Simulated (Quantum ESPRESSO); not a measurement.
# 1T-BiTeI, 1 layer: a series in biaxial strain, part 3 of 7

Aim: how the results for 1T-BiTeI, 1 layer change with biaxial strain.

Quantum ESPRESSO 7.5; plane-wave DFT, PBE, GBRV ultrasoft pseudopotentials.

So far. Step 2 (Variable-cell relaxation of the reference):  The last row is no step: it is a fresh SCF in the final cell with a new plane-wave basis, -0 meV from the row before. Step 3 (Relaxing the ions, -4 %): The relaxation lowers the energy by 14 meV an atom.

## 4. Ground state, -4 %

The self-consistent run of this member.

m0.scf.in

```
&control
  prefix = 'm0.scf'
  outdir = './out'
  pseudo_dir = './pseudo'
  calculation = 'scf'
  tprnfor = .true.
  tefield = .true.
  dipfield = .true.
/
&system
  ibrav = 0
  nat = 3
  ntyp = 3
  ecutwfc = 40
  ecutrho = 200
  occupations = 'smearing'
  smearing = 'fd'
  degauss = 0.002
  edir = 3
  emaxpos = 0.97
  eopreg = 0.04
  eamp = 0.0
  nbnd = 18
/
&electrons
  conv_thr = 1e-09
  mixing_beta = 0.4
  electron_maxstep = 120
  mixing_mode = 'plain'
/
ATOMIC_SPECIES
  I   126.9045  i_pbe_v1.uspp.F.UPF
  Bi  208.9804  bi_pbe_v1.uspp.F.UPF
  Te  127.6000  te_pbe_v1.uspp.F.UPF
CELL_PARAMETERS angstrom
  4.24377064032000 0.00000000000000 0.00000000000000
  -2.12188532064000 3.67521318240000 0.00000000000000
  0.00000000000000 0.00000000000000 18.22564813900000
ATOMIC_POSITIONS crystal
  I   0.666666666700 0.333333333300 0.389734059000
  Bi  0.000000000000 0.000000000000 0.507931377700
  Te  0.333333333300 0.666666666700 0.606298126400
K_POINTS automatic
  12 12 1 0 0 0
```

The run is started by

```sh
$ OMP_NUM_THREADS=1 mpirun -n 4 pw.x -nk 4 -in m0.scf.in > m0.scf.out
```

What it wrote:

```text
[banner, memory and clock lines left out]
Program PWSCF v.7.5 starts
[citation notice left out]

[...]
bravais-lattice index     =            0
     lattice parameter (alat)  =       8.0196  a.u.
     unit-cell volume          =    1918.2889 (a.u.)^3
     number of atoms/cell      =            3
     number of atomic types    =            3
     number of electrons       =        28.00
     number of Kohn-Sham states=           18
     kinetic-energy cutoff     =      40.0000  Ry
     charge density cutoff     =     200.0000  Ry
     scf convergence threshold =      1.0E-09
     mixing beta               =       0.4000
     number of iterations used =            8  plain     mixing
     Exchange-correlation= SLA  PW   PBE  PBE
                           (   1   4   3   4   0   0   0)

[...]
PseudoPot. # 1 for I  read from file:
     ./pseudo/i_pbe_v1.uspp.F.UPF
     Pseudo is Ultrasoft + core correction, Zval =  7.0
     Generated by new atomic code, or converted to UPF format
     Using radial grid of  893 points,  6 beta functions with:
                l(1) =   0
                l(2) =   0
                l(3) =   1
                l(4) =   1
                l(5) =   2
                l(6) =   2
     Q(r) pseudized with  8 coefficients,  rinner =    1.500   1.500   1.500
                                                       1.500   1.500

     PseudoPot. # 2 for Bi read from file:
     ./pseudo/bi_pbe_v1.uspp.F.UPF
     Pseudo is Ultrasoft + core correction, Zval = 15.0
     Generated by new atomic code, or converted to UPF format
     Using radial grid of  899 points,  6 beta functions with:
                l(1) =   0
                l(2) =   0
                l(3) =   1
                l(4) =   1
                l(5) =   2
                l(6) =   2
     Q(r) pseudized with  6 coefficients,  rinner =    1.000   1.000   1.000
                                                       1.000   1.000

     PseudoPot. # 3 for Te read from file:
     ./pseudo/te_pbe_v1.uspp.F.UPF
     Pseudo is Ultrasoft + core correction, Zval =  6.0
     Generated by new atomic code, or converted to UPF format
     Using radial grid of  891 points,  5 beta functions with:
                l(1) =   0
                l(2) =   0
                l(3) =   1
                l(4) =   1
                l(5) =   2
     Q(r) pseudized with  6 coefficients,  rinner =    1.800   1.800   1.800
                                                       1.800   1.800

     atomic species   valence    mass     pseudopotential
     I                 7.00   126.90450     I ( 1.00)
     Bi               15.00   208.98040     Bi( 1.00)
     Te                6.00   127.60000     Te( 1.00)

     No symmetry found

[...]
number of k points=    74  Fermi-Dirac smearing, width (Ry)=  0.0020
[...]
Dense  grid:    91439 G-vectors     FFT dimensions: (  40,  40, 160)

     Smooth grid:    65533 G-vectors     FFT dimensions: (  36,  36, 144)

     Check: negative core charge=   -0.000003

     Initial potential from superposition of free atoms

     starting charge      26.9996, renormalised to      28.0000

     negative rho (up, down):  4.547E-02 0.000E+00

     Adding external electric field

     Computed dipole along edir(3) :
        Dipole                0.3030 Ry au,          0.7701 Debye
        Dipole field          0.0020 Ry au,

        Potential amp.       -0.1312 Ry
        Total length         33.0638 bohr

     Starting wfcs are   17 randomized atomic wfcs +    1 random wfcs

     per-process dynamical memory:   100.8 Mb

     Self-consistent Calculation

     iteration #  1     ecut=    40.00 Ry     beta= 0.40
     Davidson diagonalization with overlap
     ethr =  1.00E-02,  avg # of iterations =  5.5

     negative rho (up, down):  4.354E-02 0.000E+00

     Adding external electric field

     Computed dipole along edir(3) :
        Dipole               -1.0501 Ry au,         -2.6692 Debye
        Dipole field         -0.0069 Ry au,

        Potential amp.        0.4549 Ry
        Total length         33.0638 bohr

     total energy              =    -277.32924270 Ry
     estimated scf accuracy    <       0.52805026 Ry

     iteration #  2     ecut=    40.00 Ry     beta= 0.40
[...]
negative rho (up, down):  4.384E-02 0.000E+00

[...]
Dipole                0.1795 Ry au,          0.4562 Debye
[...]
total energy              =    -277.13236207 Ry
     estimated scf accuracy    <       4.07106361 Ry

     iteration #  3     ecut=    40.00 Ry     beta= 0.40
[...]
negative rho (up, down):  4.360E-02 0.000E+00

[...]
Dipole                0.0989 Ry au,          0.2513 Debye
[...]
total energy              =    -277.49168113 Ry
     estimated scf accuracy    <       0.08113943 Ry

     iteration #  4     ecut=    40.00 Ry     beta= 0.40
[...]
negative rho (up, down):  4.384E-02 0.000E+00

[...]
Dipole                0.0710 Ry au,          0.1804 Debye
[...]
total energy              =    -277.49922686 Ry
     estimated scf accuracy    <       0.00272611 Ry

     iteration #  5     ecut=    40.00 Ry     beta= 0.40
[...]
negative rho (up, down):  4.406E-02 0.000E+00

[...]
Dipole                0.0756 Ry au,          0.1922 Debye
[...]
total energy              =    -277.49967734 Ry
     estimated scf accuracy    <       0.00071030 Ry

     iteration #  6     ecut=    40.00 Ry     beta= 0.40
[...]
negative rho (up, down):  4.409E-02 0.000E+00

[...]
Dipole                0.0744 Ry au,          0.1890 Debye
[...]
total energy              =    -277.49976908 Ry
     estimated scf accuracy    <       0.00009729 Ry

[...]
iteration #  9     ecut=    40.00 Ry     beta= 0.40
[...]
negative rho (up, down):  4.406E-02 0.000E+00

[...]
Dipole                0.0753 Ry au,          0.1913 Debye
[...]
total energy              =    -277.49978890 Ry
     estimated scf accuracy    <       0.00000034 Ry

     iteration # 10     ecut=    40.00 Ry     beta= 0.40
[...]
negative rho (up, down):  4.406E-02 0.000E+00

[...]
Dipole                0.0752 Ry au,          0.1911 Debye
[...]
total energy              =    -277.49978896 Ry
     estimated scf accuracy    <       0.00000001 Ry

     iteration # 11     ecut=    40.00 Ry     beta= 0.40
[...]
negative rho (up, down):  4.406E-02 0.000E+00

[...]
Dipole                0.0752 Ry au,          0.1911 Debye
[...]
total energy              =    -277.49978897 Ry
     estimated scf accuracy    <          3.5E-09 Ry

     iteration # 12     ecut=    40.00 Ry     beta= 0.40
[...]
negative rho (up, down):  4.406E-02 0.000E+00

[...]
Dipole                0.0752 Ry au,          0.1912 Debye
[...]
End of self-consistent calculation

          k = 0.0000 0.0000 0.0000 (  8121 PWs)   bands (ev):

   -23.8348 -23.8348 -23.8197 -23.8143 -23.8143 -14.0229 -12.6805  -9.4874
    -3.2759  -2.0987  -2.0987  -1.7350  -1.4950  -1.4950   0.5979   1.1140
     1.1140   3.5215

          k = 0.0000 0.0962 0.0000 (  8146 PWs)   bands (ev):

   -23.8353 -23.8337 -23.8190 -23.8151 -23.8145 -13.9682 -12.6468  -9.5223
    -3.3084  -2.6195  -2.2338  -1.9282  -1.5164  -1.3168   0.8276   1.1710
     1.2239   3.6321

[...]
the Fermi energy is    -0.5948 ev

!    total energy              =    -277.49978898 Ry
     estimated scf accuracy    <          5.3E-10 Ry
     smearing contrib. (-TS)   =      -0.00000000 Ry
     internal energy E=F+TS    =    -277.49978898 Ry

     The total energy is F=E-TS. E is the sum of the following terms:
     one-electron contribution =    -588.57210668 Ry
     hartree contribution      =     300.85657645 Ry
     xc contribution           =    -127.43020739 Ry
     ewald contribution        =     137.64591158 Ry
     electric field correction =       0.00003707 Ry

     convergence has been achieved in  12 iterations

     negative rho (up, down):  4.406E-02 0.000E+00

     Forces acting on atoms (cartesian axes, Ry/au):

     atom    1 type  1   force =    -0.00000004   -0.00000002    0.00034547
     atom    2 type  2   force =     0.00000005    0.00000003   -0.00041943
     atom    3 type  3   force =    -0.00000002   -0.00000001    0.00007396

     Total force =     0.000548     Total SCF correction =     0.000039

[...]
```

Wall time 74 s (4 MPI ranks of Arm Neoverse V1, shared host); peak memory 0.83 GiB.

Read from the output:

```
free energy                          : -3775.5770 eV
Fermi energy                         : -0.5948 eV
dipole along the normal              : 0.03981 e·Å
valence top, on the run's zero       : -1.214 eV
conduction bottom, on the run's zero : 0.5979 eV
gap by band count                    : 1.812 eV
```

## 5. Potential by pp.x, -4 %

plot_num = 11 writes the bare and Hartree potential, from which vacuum levels or, in a crystal, the mean potential are read.

m0.pot.in

```
&inputpp
  prefix = 'm0.scf'
  outdir = './out'
  filplot = 'm0.pot.dat'
  plot_num = 11
/
```

The run is started by

```sh
$ OMP_NUM_THREADS=1 mpirun -n 4 pp.x -in m0.pot.in > m0.pot.out
```

What it wrote:

```text
[banner, memory and clock lines left out]
Program POST-PROC v.7.5 starts

          URL

     ./out/m0.scf.save/

     IMPORTANT: XC functional enforced from input :
     Exchange-correlation= PBE
                           (   1   4   3   4   0   0   0)
     Any further DFT definition will be discarded
     Please, verify this is what you really want

     Check: negative core charge=   -0.000003

     negative rho (up, down):  4.406E-02 0.000E+00

     Adding external electric field

     Computed dipole along edir(3) :
        Dipole                0.0752 Ry au,          0.1912 Debye
        Dipole field          0.0005 Ry au,

        Potential amp.       -0.0326 Ry
        Total length         33.0638 bohr

     Calling punch_plot, plot_num =  11

     Adding external electric field

     Computed dipole along edir(3) :
        Dipole                0.0752 Ry au,          0.1912 Debye
        Dipole field          0.0005 Ry au,

        Potential amp.       -0.0326 Ry
        Total length         33.0638 bohr

     Writing data to file  m0.pot.dat
     Message from routine chdens:
     namelist plot not found or invalid, exiting
```

Run time: 1.2 s. Hardware: 4 MPI ranks; peak memory 0.11 GiB; 4.6 s of CPU time.

Numbers from this step:

| Property | Result |
| --- | --- |
| slope of the potential above | 1.90e-4 eV/Å |
| upper vacuum line continued to the top atoms, over the valence top | 5.371 eV |
| slope of the potential below | -7.68e-5 eV/Å |
| lower vacuum line continued to the bottom atoms, over the valence top | 5.834 eV |
| vacuum level at the upper face over the valence top of the mesh | 5.372 eV |
| vacuum level at the lower face over the valence top of the mesh | 5.834 eV |

Electrostatic potential energy of an electron, with the sawtooth; zero at the highest filled level of the SCF mesh. The potential energy, planar mean by z:

```
z (Å)  potential energy, planar mean (eV)
  0.0                                5.72
  0.5                                5.83
  1.0                                5.83
  1.5                                5.83
  2.0                                5.83
  2.5                                5.83
  3.0                                5.83
  3.5                                5.83
  4.0                                5.83
  4.5                                5.81
  5.0                                5.74
  5.5                                5.40
  6.0                                3.91
  6.5                               -2.62
  7.0                               -9.75
  7.5                               -6.94
  8.0                              -0.104
  8.5                               -2.14
  9.0                               -10.4
  9.5                               -10.8
 10.0                               -3.83
 10.5                                6.13
 11.0                                16.5
 11.5                                10.5
 12.0                                2.70
 12.5                                4.56
 13.0                                5.17
 13.5                                5.32
 14.0                                5.36
 14.5                                5.37
 15.0                                5.37
 15.5                                5.37
 16.0                                5.37
 16.5                                5.37
 17.0                                5.37
 17.5                                5.37
 18.0                                5.58
```

[end of part 3 of 7]

[Logs are printed without paths, hosts, clocks, repeated set-up lines and the standing remarks that a program may print on its own settings, such as how far it seeks lower states.]

[Hosts, paths, dates, database ids (printed as entryN), source tags and the programs' standing remarks are cut or masked in the printed files.]

[Maps of the electrostatic potential energy from the unnamed code leave out the sawtooth potential of an applied field or a dipole correction, so their vacuum need not be flat; planar profiles and work functions include it.]
